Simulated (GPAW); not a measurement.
**Local fields in the sheet polarisability of CrTe2 (2H monolayer)**

Wanted: the sheet polarisability of CrTe2 (2H monolayer), with cost.

Program: GPAW 26.7.0. Level of theory: PBE and many-body steps on it, plane waves. Results are calculated unless marked as measured.

Most raw output is cut from this account.

## (1) Starting point

The cell holds 3 atoms: 1 Cr and 2 Te. Cell: a = 3.469 Å, b = 3.469 Å, c = 14.600 Å, α = 90.0°, β = 90.0°, γ = 120.0°. Vacuum lies along c.

Coordinates:

```xyz
3
Lattice="3.4691 0.0000 0.0000 -1.7346 3.0044 0.0000 0.0000 0.0000 14.6000" Properties=species:S:1:pos:R:3
Cr    0.0000    2.0029    7.3000
Te    1.7346    1.0015    9.0049
Te    1.7346    1.0015    5.5951
```

The structure was relaxed with PBE. The runs that relaxed it are not among those shown. Spin-orbit coupling is left out unless a step names it.

## (2) Empty states on the mesh, 21×21×1 mesh, 202 bands

This step: GPAW 26.7.0; DFT, PBE, plane waves, PAW.

The sums over transitions need many empty states on a uniform mesh; this step solves for them.

Input file run.py:

```python
import json
import numpy as np
from gpaw.mpi import world
from gpaw import GPAW

calc = GPAW('gs.gpw').fixed_density(kpts={'size': (21, 21, 1), 'gamma': True},
    nbands=235,
    convergence={'bands': 202},
    txt='nscf.txt')
calc.write('full.gpw', mode='all')
res = {}
kpts = calc.get_ibz_k_points()
res['kpts'] = kpts
res['eigenvalues'] = [calc.get_eigenvalues(kpt=k) for k in range(len(kpts))]
res['n_electrons'] = calc.get_number_of_electrons()

if world.rank == 0:
    with open('result.json', 'w') as f:
        json.dump(res, f, default=lambda x: x.tolist())
```

On the command line:

```console
$ mpirun -n 4 gpaw python run.py
```

It took 6.2 min on 4 MPI ranks of Arm Neoverse V1, shared host; peak memory 1.5 GiB.

This step gave:

```yaml
gap: 0.5275 eV
k_of_the_valence_top: 0.3333, 0.3333, 0
k_of_the_conduction_bottom: 0.3333, 0.3333, 0
least_direct_gap: 0.5275 eV
k_points_computed: 48
lowest_point_of_the_top_converged_band_above_the_valence_top: 62.5851 eV
```

On this mesh the gap is 0.527 eV.

## (3) RPA response

The response function is computed on a frequency grid, with local fields up to the given cutoff.

This step: linear response, RPA, on PBE, plane waves, PAW.

Input file run.py:

```python
import json
import numpy as np
from gpaw.mpi import world
from gpaw.response.df import DielectricFunction

df = DielectricFunction('full.gpw',
    ecut=50,
    nbands=202,
    eta=0.2,
    frequencies={'type': 'nonlinear', 'domega0': 0.05, 'omega2': 10.0},
    intraband=False,
    truncation='2D',
    txt='df.txt')
res = {'optical': {}, 'eels': []}
for d in 'x':
    y0, y = df.get_polarizability(direction=d, xc='RPA', filename=None)
    res['optical'][d] = [y0.real, y0.imag, y.real, y.imag]
res['w'] = df.get_frequencies()
for q_c in [[0.0476190476, 0, 0], [0.2380952381, 0, 0], [0.4761904762, 0, 0], [0.7619047619, 0, 0], [1.2380952381, 0, 0]]:
    res['eels'].append(df.get_eels_spectrum(q_c=q_c, xc='RPA', filename=None))

if world.rank == 0:
    with open('result.json', 'w') as f:
        json.dump(res, f, default=lambda x: x.tolist())
```

On the command line:

```console
$ mpirun -n 4 gpaw python run.py
```

Run time: 5.8 min. Hardware: 4 MPI ranks; peak memory 2.2 GiB; 23 min of CPU time.

This step gave:

| Quantity | Value |
| --- | --- |
| static polarisability of the sheet (Å) | 13.27 |
| the same without local fields | 14.17 |

The static value is 13.27.

RPA, broadening 0.2 eV. Im polarisability of the sheet against photon energy; read off at these points:

| photon energy (eV) | xx, no local fields (Å) | xx, local fields (Å) |
| --- | --- | --- |
| 0.0 | 0 | 0 |
| 2.0 | 8.30 | 8.05 |
| 2.6 | 13.9 | 13.3 |
| 4.0 | 8.33 | 7.85 |
| 6.0 | 1.29 | 1.21 |
| 8.0 | 3.05 | 2.70 |
| 10.0 | 1.93 | 1.56 |
| 10.8 | 3.28 | 1.48 |
| 12.0 | 2.59 | 1.79 |
| 14.0 | 1.02 | 1.68 |
| 16.0 | 0.390 | 0.790 |
| 18.0 | 0.195 | 0.297 |
| 20.0 | 0.143 | 0.176 |
| 22.0 | 0.114 | 0.149 |
| 24.0 | 0.0616 | 0.0779 |
| 26.0 | 0.0621 | 0.0843 |
| 28.0 | 0.0515 | 0.0648 |
| 30.0 | 0.0398 | 0.0552 |
| 32.0 | 0.0322 | 0.0439 |
| 34.0 | 0.0290 | 0.0386 |
| 36.0 | 0.0230 | 0.0350 |
| 38.0 | 0.0191 | 0.0247 |

## (4) RPA response, local-field cutoff (21×21×1 mesh, 202 bands, screening to 15 eV, broadening 0.2 eV)

Changes to run.py since step 3:

```diff
@@ -6,3 +6,3 @@
 df = DielectricFunction('full.gpw',
-    ecut=50,
+    ecut=15,
     nbands=202,
@@ -18,3 +18,3 @@
 res['w'] = df.get_frequencies()
-for q_c in [[0.0476190476, 0, 0], [0.2380952381, 0, 0], [0.4761904762, 0, 0], [0.7619047619, 0, 0], [1.2380952381, 0, 0]]:
+for q_c in [[0.4761904762, 0, 0]]:
     res['eels'].append(df.get_eels_spectrum(q_c=q_c, xc='RPA', filename=None))
```

On the command line:

```console
$ mpirun -n 4 gpaw python run.py
```

Elapsed: 68 s, on 4 MPI ranks; peak memory 1.4 GiB.

This step gave:

```
static polarisability of the sheet (Å) : 14.17
the same without local fields          : 14.17
```

The static value is 14.17.

RPA, broadening 0.2 eV. The Im polarisability of the sheet by photon energy; read off at these points:

| photon energy (eV) | xx, no local fields (Å) | xx, local fields (Å) |
| --- | --- | --- |
| 0.0 | 0 | 0 |
| 1.0 | 7.16 | 7.16 |
| 2.0 | 8.30 | 8.30 |
| 2.6 | 13.9 | 13.9 |
| 3.0 | 9.73 | 9.73 |
| 3.8 | 8.91 | 8.91 |
| 4.0 | 8.33 | 8.33 |
| 5.0 | 2.25 | 2.25 |
| 6.0 | 1.29 | 1.29 |
| 7.0 | 2.70 | 2.70 |
| 7.8 | 3.21 | 3.21 |
| 8.0 | 3.05 | 3.05 |
| 9.0 | 2.21 | 2.21 |
| 10.0 | 1.93 | 1.93 |
| 10.8 | 3.28 | 3.28 |
| 11.0 | 2.87 | 2.87 |
| 12.0 | 2.59 | 2.59 |
| 13.0 | 1.29 | 1.29 |
| 14.0 | 1.02 | 1.02 |
| 15.0 | 0.700 | 0.700 |
| 16.0 | 0.390 | 0.390 |
| 17.0 | 0.283 | 0.283 |
| 18.0 | 0.195 | 0.195 |
| 19.0 | 0.157 | 0.157 |
| 20.0 | 0.143 | 0.143 |
| 21.0 | 0.137 | 0.137 |
| 22.0 | 0.114 | 0.114 |
| 23.0 | 0.0913 | 0.0913 |
| 24.0 | 0.0616 | 0.0616 |
| 25.0 | 0.0745 | 0.0745 |
| 26.0 | 0.0621 | 0.0621 |
| 27.0 | 0.0536 | 0.0536 |
| 28.0 | 0.0515 | 0.0515 |
| 29.0 | 0.0423 | 0.0423 |
| 30.0 | 0.0398 | 0.0398 |
| 31.0 | 0.0383 | 0.0383 |
| 32.0 | 0.0322 | 0.0322 |
| 33.0 | 0.0280 | 0.0280 |
| 34.0 | 0.0290 | 0.0290 |
| 35.0 | 0.0266 | 0.0266 |
| 36.0 | 0.0230 | 0.0230 |
| 37.0 | 0.0213 | 0.0213 |
| 38.0 | 0.0191 | 0.0191 |
| 39.0 | 0.0178 | 0.0178 |

## (5) RPA response, fewer bands (21×21×1 mesh, 11 bands, screening to 50 eV, broadening 0.2 eV)

Changes to run.py since step 4:

```diff
@@ -6,4 +6,4 @@
 df = DielectricFunction('full.gpw',
-    ecut=15,
-    nbands=202,
+    ecut=50,
+    nbands=11,
     eta=0.2,
@@ -18,3 +18,3 @@
 res['w'] = df.get_frequencies()
-for q_c in [[0.4761904762, 0, 0]]:
+for q_c in []:
     res['eels'].append(df.get_eels_spectrum(q_c=q_c, xc='RPA', filename=None))
```

On the command line:

```console
$ mpirun -n 4 gpaw python run.py
```

Wall time 4.7 s (4 MPI ranks); peak memory 1.3 GiB.

Numbers from this step:

```yaml
static_polarisability_of_the_sheet_a: 9.484
the_same_without_local_fields: 10.11
```

## (6) RPA response, scissors (21×21×1 mesh, 202 bands, screening to 50 eV, broadening 0.2 eV)

Changes to run.py since step 5:

```diff
@@ -7,3 +7,3 @@
     ecut=50,
-    nbands=11,
+    nbands=202,
     eta=0.2,
@@ -12,2 +12,3 @@
     truncation='2D',
+    eshift=0.5,
     txt='df.txt')
```

On the command line:

```console
$ mpirun -n 4 gpaw python run.py
```

Elapsed: 28 s, on 4 MPI ranks; peak memory 1.9 GiB.

Numbers from this step:

- static polarisability of the sheet (Å): 10.49
- the same without local fields: 11.10

The static value is 10.49.

RPA, broadening 0.2 eV. Im polarisability of the sheet against photon energy; read off at these points:

| photon energy (eV) | xx, no local fields (Å) | xx, local fields (Å) |
| --- | --- | --- |
| 0.0 | 0 | 0 |
| 1.0 | 3.62 | 3.24 |
| 2.0 | 7.88 | 7.73 |
| 3.0 | 14.0 | 13.3 |
| 4.0 | 7.70 | 7.13 |
| 4.2 | 8.84 | 8.21 |
| 5.0 | 5.19 | 5.26 |
| 6.0 | 1.62 | 1.58 |
| 7.0 | 2.05 | 1.71 |
| 8.0 | 2.99 | 2.54 |
| 8.2 | 3.18 | 2.69 |
| 9.0 | 3.16 | 2.92 |
| 10.0 | 1.95 | 1.69 |
| 11.0 | 2.72 | 1.44 |
| 11.2 | 3.32 | 1.43 |
| 12.0 | 2.90 | 1.60 |
| 13.0 | 1.71 | 2.00 |
| 14.0 | 1.18 | 1.59 |
| 15.0 | 0.762 | 1.22 |
| 16.0 | 0.573 | 1.12 |
| 17.0 | 0.311 | 0.528 |
| 18.0 | 0.212 | 0.356 |
| 19.0 | 0.180 | 0.274 |
| 20.0 | 0.135 | 0.176 |
| 21.0 | 0.139 | 0.188 |
| 22.0 | 0.127 | 0.166 |
| 23.0 | 0.108 | 0.138 |
| 24.0 | 0.0777 | 0.103 |
| 25.0 | 0.0640 | 0.0712 |
| 26.0 | 0.0719 | 0.0895 |
| 27.0 | 0.0561 | 0.0763 |
| 28.0 | 0.0510 | 0.0669 |
| 29.0 | 0.0505 | 0.0663 |
| 30.0 | 0.0404 | 0.0543 |
| 31.0 | 0.0387 | 0.0531 |
| 32.0 | 0.0343 | 0.0487 |
| 33.0 | 0.0293 | 0.0400 |
| 34.0 | 0.0294 | 0.0381 |
| 35.0 | 0.0270 | 0.0370 |
| 36.0 | 0.0268 | 0.0383 |
| 37.0 | 0.0219 | 0.0323 |
| 38.0 | 0.0202 | 0.0273 |
| 39.0 | 0.0184 | 0.0231 |

## (7) RPA response, unknown integration mode (21×21×1 mesh, 202 bands, screening to 30 eV, broadening 0.2 eV)

Changes to run.py since step 6:

```diff
@@ -6,3 +6,3 @@
 df = DielectricFunction('full.gpw',
-    ecut=50,
+    ecut=30,
     nbands=202,
@@ -12,3 +12,3 @@
     truncation='2D',
-    eshift=0.5,
+    integrationmode='gaussian',
     txt='df.txt')
```

On the command line:

```console
$ mpirun -n 4 gpaw python run.py
```

Run time: 12 s. Hardware: 4 MPI ranks; peak memory 0.66 GiB.

The run stopped with an error after 12 s.

The program's words: ValueError: Integration mode "gaussian" not implemented.

The fault put into this input: unknown integration mode.

## (8) The runs together

Times are wall times on 4 MPI ranks of Arm Neoverse V1, shared host, good to a factor of about two.

The polarisability of a sheet is α = (ε − 1) L / 4π, with L the height of the cell, and does not depend on L.

| run | static polarisability (Å) | without local fields | time |
| --- | --- | --- | --- |
| RPA response | 13.27 | 14.17 | 5.8 min |
| RPA response, local-field cutoff (21×21×1 mesh, 202 bands, screening to 15 eV, broadening 0.2 eV) | 14.17 | 14.17 | 68 s |
| RPA response, fewer bands (21×21×1 mesh, 11 bands, screening to 50 eV, broadening 0.2 eV) | 9.48 | 10.11 | 4.7 s |
| RPA response, scissors (21×21×1 mesh, 202 bands, screening to 50 eV, broadening 0.2 eV) | 10.49 | 11.10 | 28 s |

## (9) Outcome

```json
{
 "RPA response": "static polarisability (Å) 13.27",
 "RPA response, local-field cutoff (21×21×1 mesh, 202 bands, screening to 15 eV, broadening 0.2 eV)": "static polarisability (Å) 14.17",
 "RPA response, fewer bands (21×21×1 mesh, 11 bands, screening to 50 eV, broadening 0.2 eV)": "static polarisability (Å) 9.48",
 "RPA response, scissors (21×21×1 mesh, 202 bands, screening to 50 eV, broadening 0.2 eV)": "static polarisability (Å) 10.49"
}
```

In the optical limit the electronic static polarisability (Å) is 13.27, against 14.17 without local fields. RPA response, local-field cutoff (21×21×1 mesh, 202 bands, screening to 15 eV, broadening 0.2 eV): static polarisability (Å) = 14.17. RPA response, fewer bands (21×21×1 mesh, 11 bands, screening to 50 eV, broadening 0.2 eV): static polarisability (Å) = 9.48. RPA response, scissors (21×21×1 mesh, 202 bands, screening to 50 eV, broadening 0.2 eV): static polarisability (Å) = 10.49. ε(0) converges slowly with a Γ-centred mesh, and this one is not shown settled. Unless a shift is named, the levels are those of the density functional, and only a kernel with a long-range part can bind an exciton.

[Paths, hosts, dates, memory and timing lines, banners, echoed tables and standing remarks are left out of the program output.]

[Logs are printed without paths, hosts, clocks, repeated set-up lines and the standing remarks that a program may print on its own settings, such as how far it seeks lower states.]

[Runs of the session that timed out or met a known fault of the program may be left out.]

[Hosts, paths, dates, database ids (printed as entryN), source tags and the programs' standing remarks are cut or masked in the printed files.]
